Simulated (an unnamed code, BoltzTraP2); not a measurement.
## Strain and the band edges of AlBAs2 (invented, CuAu-ordered zincblende type)

Aim: how do the band edges of AlBAs2 (invented, CuAu-ordered zincblende type) move and split under small strains? The cell was relaxed beforehand at this level; its volume lies 0.7 % over that of the starting entry.

Program: the unnamed code. Level of theory: DFT LDA, scalar-relativistic, plane waves, PAW. Results are calculated unless marked as measured.

**1. Starting point**

The structure is tetragonal, space group P-4m2 (No. 115). The conventional cell has a = 3.612 Å, b = 3.612 Å, c = 5.378 Å, α = 90.00°, β = 90.00°, γ = 90.00°. Nearest to B lie 4 As at 2.13 Å. Nearest to Al lie 4 As at 2.38 Å. As has 2 B at 2.13 Å and 2 Al at 2.38 Å nearest. Farther neighbours are not listed.

**2. Tighter thresholds**

The runs that follow take small differences, which need a base closer to rest than an ordinary relaxation gives.

The input, input.yaml:

```yaml
crystal:
  lattice:
    - [3.6115566226, 0.0, 0.0]
    - [0.0, 3.6115566226, 0.0]
    - [0.0, 0.0, 5.3784622548]
  atoms:
    - { symbol: B, position: [0.0, 0.0, 0.0] }
    - { symbol: Al, position: [0.5, 0.5, 0.5] }
    - { symbol: As, position: [0.0, 0.5, 0.2106232952] }
    - { symbol: As, position: [0.5, 0.0, 0.7893767048] }
kpoints:
  mp_grid: { grid: [10, 10, 8] }
hamiltonian:
  xc: lda
scf:
  occupations: { method: fixed }
output:
  forces: true
  stress: true
  eigenvalues: true
relax:
  adjacent_minimum: "off"
  f_tol: 0.001
  max_steps: 60
  cell: { stress_tol: 0.01 }
```

Started as:

```console
$ dft run input.yaml --threads 2 --pin off --max-ram 5120MiB --backend cpu --events-out ev --progress --plain --runs-dir out
```

Numbers of over 12 decimals in the logs are rounded to 6 here.

Output:

```text
Engine: dft, aarch64-unknown-linux-gnu
Pseudopotentials: kind: paw
Pseudopotential: B, paw, valence charge 3, recommended cutoff 420 eV (normal), B.paw
Pseudopotential: Al, paw, valence charge 3, recommended cutoff 420 eV (normal), Al.paw
Pseudopotential: As, paw, valence charge 15, recommended cutoff 420 eV (normal), As.paw
Functional definition: SPW92
  exchange = slater_x
  correlation = pw_c
[...]
F+E_penalty+E_count = -10210.12590441 eV   max|allowed force component| = 1.295e-4 eV/Å   (the final SCF, on the basis selected at the relaxed cell)
  cell:  # Å, volume = 70.1531 Å³
    - [3.6115566226, 0.0, 0.0]
    - [0.0, 3.6115566226, 0.0]
    - [0.0, 0.0, 5.3784622548]
  atoms:
    - { symbol: B, position: [0.0, 0.0, 0.0] }
    - { symbol: Al, position: [0.5, 0.5, 0.5] }
    - { symbol: As, position: [0.0, 0.5, 0.210623] }
    - { symbol: As, position: [0.5, 0.0, 0.789377] }
[key lines of the parts left out:]
SCF converged after 6 iterations
Free energy (F): -10210.125904 eV
Fermi energy:    8.915026 eV
P = ⅓ Tr σ = -0.0018 GPa (-0.018 kbar)
```

The job ended after 17 s (2 threads of Arm Neoverse V2, shared host; peak memory 0.45 GiB).

Little changed from the start: no atom moved by 0.005 Å and no cell edge by 0.1 %.

This step gave:

```yaml
free_energy: -10210.1259 eV
pressure: -0.001802 GPa
energy_per_atom: -2552.5315 eV
volume_per_atom: 17.54 Å³
vbm_k: 0, 0, 0
cbm_k: 0, 0, 0
gap_on_the_ground_state_mesh: 0.5465 eV
direct_gap_on_the_ground_state_mesh: 0.5465 eV
```

**3. Curvature at the band edges**

The curvature is taken from levels at small steps around each extremum, in 13 directions and at two step lengths.

input.yaml, the sections that differ from step 2:

```yaml
scf:
  occupations: { method: gaussian, width: 0.01 }
  n_extra_bands: 10
output:
  eigenvalues: true
  eigenstates:
    kpoints:
      - [0.423005554, 0.423005554, 0.0]
      - [0.427603931, 0.423005554, 0.0]
      - [0.423005554, 0.427603931, 0.0]
      - [0.423005554, 0.423005554, 0.006848071]
      - [0.426257097, 0.426257097, 0.0]
      - [0.426257097, 0.419754011, 0.0]
      - [0.426257097, 0.423005554, 0.004842317]
      - [0.426257097, 0.423005554, -0.004842317]
      [... 204 more points cut here ...]
checkpoint:
  read: start.run
  write: ck
  compress: false
  write_wavefunctions: false
  write_every: 100000
# crystal, kpoints, hamiltonian: as in step 2
# relax: removed
```

Output:

```text
[...]
Crystal: 4 atoms, lattice volume = 70.153 Å³
Basis set: ecut = 420 eV, 1377 PW (Γ)
Bands: 28, of which v1, the nominal top of the filled ones, is band 18 counted from 1 (17 counted from 0)
Symmetry: 8 space group operations
[...]
k-points: 105 of 800 (time reversal used)
[...]
--- Band table (eV; the first three rows and the last of 105) ---
  k-point 0: bands = [... 14 lower, 5.1796, 8.3564, 8.9150, 8.9150, 9.4615, 9.7097, 11.9966, 12.1149, ... 6 higher]
  k-point 1: bands = [... 14 lower, 5.2166, 7.8256, 8.7249, 8.7249, 9.4932, 9.9717, 11.8795, 12.4379, ... 6 higher]
  k-point 2: bands = [... 14 lower, 5.3141, 6.8080, 8.3270, 8.3270, 9.6075, 10.3265, 11.7222, 13.1173, ... 6 higher]
  k-point 104: bands = [... 14 lower, 4.0917, 4.1607, 4.4766, 4.4766, 12.6566, 12.6566, 12.7644, 14.1849, ... 6 higher]
[key lines of the parts left out:]
SCF converged after 6 iterations
Free energy (F): -10210.125904 eV
Fermi energy:    9.188333 eV
```

Run time: 23 s. Hardware: 2 threads; peak memory 0.46 GiB.

Numbers from this step:

```
gap                             : 0.5328 eV
least direct gap at the extrema : 0.5465 eV
```

Principal masses from central differences at 0.008 and 0.03 1/Å; none where several bands meet, where no mass tensor could be fitted or where the gap at the point is too small for a parabola. Band extrema:

```csv
band,point,k1,k2,k3,valleys in the zone,degeneracy,E - E_VBM (eV),direct gap there (eV),m1 (m_e),m2 (m_e),m3 (m_e),DOS mass of one valley (m_e),conductivity mass (m_e),non-parabolicity (1/eV)
conduction,Γ-M 0.85,0.423,0.423,0,4,1,0.5328,3.5,0.333,0.354,0.666,0.428,0.409,-
conduction,Γ,0,0,0,1,1,0.5465,0.5465,0.267,0.267,4.57,0.689,0.389,-
conduction,R,0,-0.5,-0.5,2,1,0.7048,1.327,0.172,0.196,0.415,0.241,0.225,-
valence,Γ,0,0,0,1,2,0,0.5465,-,-,-,-,-,-
```

The refined gap is 0.533 eV, 14 meV under the value on the ground-state mesh, which misses an extremum.

**4. Strained cell: uniform, +0.5 %**

Uniform scaling of the cell gives the volume potentials and the stiffness against it.

The cell differs from the one that the last finished run ended in (a 3.612 → 3.630 Å, b 3.612 → 3.630 Å, c 5.378 → 5.405 Å).

The input, input.yaml:

```yaml
crystal:
  lattice:
    - [3.6296144057, 0.0, 0.0]
    - [0.0, 3.6296144057, 0.0]
    - [0.0, 0.0, 5.4053545661]
  atoms:
    - { symbol: B, position: [0.0, 0.0, 0.0] }
    - { symbol: Al, position: [0.5, 0.5, 0.5] }
    - { symbol: As, position: [0.0, 0.5, 0.2106232952] }
    - { symbol: As, position: [0.5, 0.0, 0.7893767048] }
kpoints:
  mp_grid: { grid: [8, 8, 6] }
hamiltonian:
  xc: lda
scf:
  occupations: { method: gaussian, width: 0.01 }
  n_extra_bands: 8
output:
  forces: true
  stress: true
  eigenvalues: true
  eigenstates:
    kpoints:
      - [-0.423005554, -0.423005554, 0.0]
      - [-0.423005554, 0.423005554, 0.0]
      - [0.0, 0.0, 0.0]
      - [0.0, 0.5, 0.5]
      - [0.5, 0.0, 0.5]
      - [0.0, 0.0, 0.0]
  write_potential: true
  volumetric_format: npy
relax:
  adjacent_minimum: "off"
  f_tol: 0.002
  max_steps: 30
```

Output:

```text
[...]
k-point 59: bands = [... 14 lower, 3.9656, 4.0382, 4.3431, 4.3431, 12.4459, 12.4459, 12.5691, 13.9231, ... 4 higher]
--- Relaxed structure (2 steps of the walk, 2 accepted, 0 SCFs on fresh bases) ---
  F+E_penalty+E_count = -10210.11869870 eV   max|allowed force component| = 1.759e-3 eV/Å
  atoms:
    - { symbol: B, position: [0, 0.0, 0] }
    - { symbol: Al, position: [0.5, 0.5, 0.5] }
    - { symbol: As, position: [0, 0.5, 0.210855] }
    - { symbol: As, position: [0.5, 0.0, 0.789145] }
[key lines of the parts left out:]
SCF converged after 6 iterations
Free energy (F): -10210.118699 eV
Fermi energy:    8.994219 eV
P = ⅓ Tr σ = -1.4591 GPa (-14.591 kbar)
```

Elapsed: 11 s, on 2 threads; peak memory 0.42 GiB; 22 s of CPU time.

No atom moved by 0.005 Å in the relaxation.

From the run's Fermi level; bands 1 to 18 are filled. Levels at the listed points:

```csv
k1,k2,k3,band 16 (eV),band 17 (eV),band 18 (eV),band 19 (eV),band 20 (eV),band 21 (eV)
-0.423,-0.423,0,-4.241,-3.812,-3.209,0.2783,0.9312,1.163
-0.423,0.423,0,-4.241,-3.812,-3.209,0.2783,0.9312,1.163
0,0,0,-0.8416,-0.2891,-0.2891,0.289,0.4897,2.695
0,0.5,0.5,-2.19,-2.111,-0.9026,0.3811,1.882,2.958
0.5,0,0.5,-2.19,-2.111,-0.9026,0.3811,1.882,2.958
0,0,0,-0.8416,-0.2891,-0.2891,0.289,0.4897,2.695
```

The pressure is -1.46 GPa.

**5. Strained cell: uniform, -0.5 %**

The same strain reversed: the difference of the two runs gives the linear term.

The cell differs from the one that the last finished run ended in (a 3.630 → 3.593 Å, b 3.630 → 3.593 Å, c 5.405 → 5.352 Å).

Edit input.yaml of step 4 so:

```diff
@@ -2,5 +2,5 @@
   lattice:
-    - [3.6296144057, 0.0, 0.0]
-    - [0.0, 3.6296144057, 0.0]
-    - [0.0, 0.0, 5.4053545661]
+    - [3.5934988395, 0.0, 0.0]
+    - [0.0, 3.5934988395, 0.0]
+    - [0.0, 0.0, 5.3515699435]
   atoms:
```

Output:

```text
[...]
Crystal: 4 atoms, lattice volume = 69.106 Å³
Basis set: ecut = 420 eV, 1313 PW (Γ)
Bands: 26, of which v1, the nominal top of the filled ones, is band 18 counted from 1 (17 counted from 0)
Symmetry: 8 space group operations
[...]
k-points: 60 of 384 (time reversal used)
[...]
k-point 59: bands = [... 14 lower, 4.2206, 4.2865, 4.6132, 4.6132, 12.8708, 12.8708, 12.9626, 14.4516, ... 4 higher]
--- Relaxed structure (2 steps of the walk, 2 accepted, 0 SCFs on fresh bases) ---
  F+E_penalty+E_count = -10210.11848505 eV   max|allowed force component| = 1.082e-3 eV/Å
  atoms:
    - { symbol: B, position: [0, 0.0, 0.0] }
    - { symbol: Al, position: [0.5, 0.5, 0.5] }
    - { symbol: As, position: [0, 0.5, 0.210425] }
    - { symbol: As, position: [0.5, 0.0, 0.789575] }
[key lines of the parts left out:]
SCF converged after 6 iterations
Free energy (F): -10210.118485 eV
Fermi energy:    9.386783 eV
P = ⅓ Tr σ = 1.5647 GPa (15.647 kbar)
```

Elapsed: 10 s, on 2 threads; peak memory 0.41 GiB.

No atom moved by 0.005 Å in the relaxation.

From the run's Fermi level; bands 1 to 18 are filled. Levels at the listed points:

```csv
k1,k2,k3,band 16 (eV),band 17 (eV),band 18 (eV),band 19 (eV),band 20 (eV),band 21 (eV)
-0.423,-0.423,0,-4.342,-3.897,-3.272,0.2393,0.9125,1.164
-0.423,0.423,0,-4.342,-3.897,-3.272,0.2393,0.9125,1.164
0,0,0,-0.8217,-0.2569,-0.2569,0.2568,0.5492,2.928
0,0.5,0.5,-2.22,-2.136,-0.8889,0.4824,2.035,2.981
0.5,0,0.5,-2.22,-2.136,-0.8889,0.4824,2.035,2.981
0,0,0,-0.8217,-0.2569,-0.2569,0.2568,0.5492,2.928
```

The pressure is 1.56 GPa.

**6. Strained cell: along x, +0.5 %**

A stretch along x gives the potentials and stresses for that axis.

The cell differs from the one that the last finished run ended in (a 3.593 → 3.630 Å, b 3.593 → 3.612 Å, c 5.352 → 5.378 Å).

Edit input.yaml of step 5 so:

```diff
@@ -2,5 +2,5 @@
   lattice:
-    - [3.5934988395, 0.0, 0.0]
-    - [0.0, 3.5934988395, 0.0]
-    - [0.0, 0.0, 5.3515699435]
+    - [3.6296144057, 0.0, 0.0]
+    - [0.0, 3.6115566226, 0.0]
+    - [0.0, 0.0, 5.3784622548]
   atoms:
```

Output:

```text
[...]
Crystal: 4 atoms, lattice volume = 70.504 Å³
Basis set: ecut = 420 eV, 1381 PW (Γ)
Bands: 26, of which v1, the nominal top of the filled ones, is band 18 counted from 1 (17 counted from 0)
Symmetry: 4 space group operations
[...]
k-points: 100 of 384 (time reversal used)
[...]
--- Relaxed structure (3 steps of the walk, 3 accepted, 0 SCFs on fresh bases) ---
  F+E_penalty+E_count = -10210.12254431 eV   max|allowed force component| = 1.308e-3 eV/Å
  atoms:
    - { symbol: B, position: [0, 0, -9.32722918532203e-5] }
    - { symbol: Al, position: [0.500000, 0.5, 0.499629] }
    - { symbol: As, position: [0, 0.5, 0.210969] }
    - { symbol: As, position: [0.500000, 0, 0.789496] }
[key lines of the parts left out:]
SCF converged after 6 iterations
Free energy (F): -10210.122544 eV
Fermi energy:    9.122859 eV
P = ⅓ Tr σ = -0.4740 GPa (-4.740 kbar)
```

Wall time 24 s (2 threads); peak memory 0.47 GiB.

Hardly anything moved in the relaxation; the energy changed by under 0.2 meV an atom.

From the run's Fermi level; bands 1 to 18 are filled. Levels at the listed points:

```csv
k1,k2,k3,band 16 (eV),band 17 (eV),band 18 (eV),band 19 (eV),band 20 (eV),band 21 (eV)
-0.423,-0.423,0,-4.269,-3.833,-3.225,0.2728,0.9308,1.171
-0.423,0.423,0,-4.269,-3.833,-3.225,0.2728,0.9308,1.171
0,0,0,-0.8239,-0.3137,-0.2588,0.2588,0.5061,2.753
0,0.5,0.5,-2.19,-2.118,-0.9441,0.3873,1.951,2.966
0.5,0,0.5,-2.182,-2.099,-0.8815,0.4425,1.952,2.98
0,0,0,-0.8239,-0.3137,-0.2588,0.2588,0.5061,2.753
```

**7. Strained cell: along x, -0.5 %**

The opposite sign, so that central differences cancel the even orders.

The cell differs from the one that the last finished run ended in (a 3.630 → 3.593 Å).

Edit input.yaml of step 6 so:

```diff
@@ -2,3 +2,3 @@
   lattice:
-    - [3.6296144057, 0.0, 0.0]
+    - [3.5934988395, 0.0, 0.0]
     - [0.0, 3.6115566226, 0.0]
```

Output:

```text
[...]
Crystal: 4 atoms, lattice volume = 69.802 Å³
Basis set: ecut = 420 eV, 1357 PW (Γ)
Bands: 26, of which v1, the nominal top of the filled ones, is band 18 counted from 1 (17 counted from 0)
Symmetry: 4 space group operations
[...]
k-points: 100 of 384 (time reversal used)
[...]
k-point 99: bands = [... 14 lower, 4.1329, 4.2067, 4.5225, 4.5248, 12.6940, 12.7230, 12.8134, 14.2434, ... 4 higher]
--- Relaxed structure (3 steps of the walk, 3 accepted, 0 SCFs on fresh bases) ---
  F+E_penalty+E_count = -10210.12243716 eV   max|allowed force component| = 1.463e-3 eV/Å
  atoms:
    - { symbol: B, position: [0.0, 0.0, 0.000111595] }
    - { symbol: Al, position: [0.5, 0.5, 0.500370] }
    - { symbol: As, position: [0.0, 0.5, 0.210295] }
    - { symbol: As, position: [0.5, 0.0, 0.789224] }
[key lines of the parts left out:]
SCF converged after 6 iterations
Free energy (F): -10210.122437 eV
Fermi energy:    9.277665 eV
P = ⅓ Tr σ = 0.4902 GPa (4.902 kbar)
```

It took 24 s on 2 threads; peak memory 0.47 GiB; 48 s of CPU time.

Hardly anything moved in the relaxation; the energy changed by under 0.2 meV an atom.

From the run's Fermi level; bands 1 to 18 are filled. Levels at the listed points:

```csv
k1,k2,k3,band 16 (eV),band 17 (eV),band 18 (eV),band 19 (eV),band 20 (eV),band 21 (eV)
-0.423,-0.423,0,-4.336,-3.897,-3.278,0.2225,0.8905,1.134
-0.423,0.423,0,-4.336,-3.897,-3.278,0.2225,0.8905,1.134
0,0,0,-0.8635,-0.3108,-0.2535,0.2535,0.5264,2.801
0,0.5,0.5,-2.244,-2.152,-0.8686,0.4522,1.94,2.954
0.5,0,0.5,-2.25,-2.171,-0.9325,0.3976,1.942,2.936
0,0,0,-0.8635,-0.3108,-0.2535,0.2535,0.5264,2.801
```

**8. Strained cell: along z, +0.5 %**

A stretch along z gives the potentials and stresses for that axis.

The cell differs from the one that the last finished run ended in (a 3.593 → 3.612 Å, c 5.378 → 5.405 Å).

Edit input.yaml of step 7 so:

```diff
@@ -2,5 +2,5 @@
   lattice:
-    - [3.5934988395, 0.0, 0.0]
+    - [3.6115566226, 0.0, 0.0]
     - [0.0, 3.6115566226, 0.0]
-    - [0.0, 0.0, 5.3784622548]
+    - [0.0, 0.0, 5.4053545661]
   atoms:
```

Output:

```text
[...]
Crystal: 4 atoms, lattice volume = 70.504 Å³
Basis set: ecut = 420 eV, 1379 PW (Γ)
Bands: 26, of which v1, the nominal top of the filled ones, is band 18 counted from 1 (17 counted from 0)
Symmetry: 8 space group operations
[...]
k-points: 60 of 384 (time reversal used)
[...]
k-point 59: bands = [... 14 lower, 4.0462, 4.1274, 4.4351, 4.4351, 12.5480, 12.5480, 12.6665, 14.0600, ... 4 higher]
--- Relaxed structure (2 steps of the walk, 2 accepted, 0 SCFs on fresh bases) ---
  F+E_penalty+E_count = -10210.12241089 eV   max|allowed force component| = 4.201e-4 eV/Å
  atoms:
    - { symbol: B, position: [0.0, 0.0, 0.0] }
    - { symbol: Al, position: [0.5, 0.5, 0.500000] }
    - { symbol: As, position: [0.0, 0.5, 0.2106232952] }
    - { symbol: As, position: [0.5, 0.0, 0.789377] }
[key lines of the parts left out:]
SCF converged after 6 iterations
Free energy (F): -10210.122411 eV
Fermi energy:    9.146830 eV
P = ⅓ Tr σ = -0.5394 GPa (-5.394 kbar)
```

Run time: 11 s. Hardware: 2 threads; peak memory 0.41 GiB; 21 s of CPU time.

From the run's Fermi level; bands 1 to 18 are filled. Levels at the listed points:

```csv
k1,k2,k3,band 16 (eV),band 17 (eV),band 18 (eV),band 19 (eV),band 20 (eV),band 21 (eV)
-0.423,-0.423,0,-4.307,-3.874,-3.26,0.2294,0.892,1.127
-0.423,0.423,0,-4.307,-3.874,-3.26,0.2294,0.892,1.127
0,0,0,-0.8808,-0.2842,-0.2842,0.284,0.5118,2.749
0,0.5,0.5,-2.25,-2.163,-0.8894,0.3909,1.872,2.931
0.5,0,0.5,-2.25,-2.163,-0.8894,0.3909,1.872,2.931
0,0,0,-0.8808,-0.2842,-0.2842,0.284,0.5118,2.749
```

(Continued in part 2 of 2.)

[Launcher and loader lines and one remark on files are left out of these logs.]

[Logs are printed without paths, hosts, clocks, repeated set-up lines and the standing remarks that a program may print on its own settings, such as how far it seeks lower states.]

[Hosts, paths, dates, database ids (printed as entryN), source tags and the programs' standing remarks are cut or masked in the printed files.]
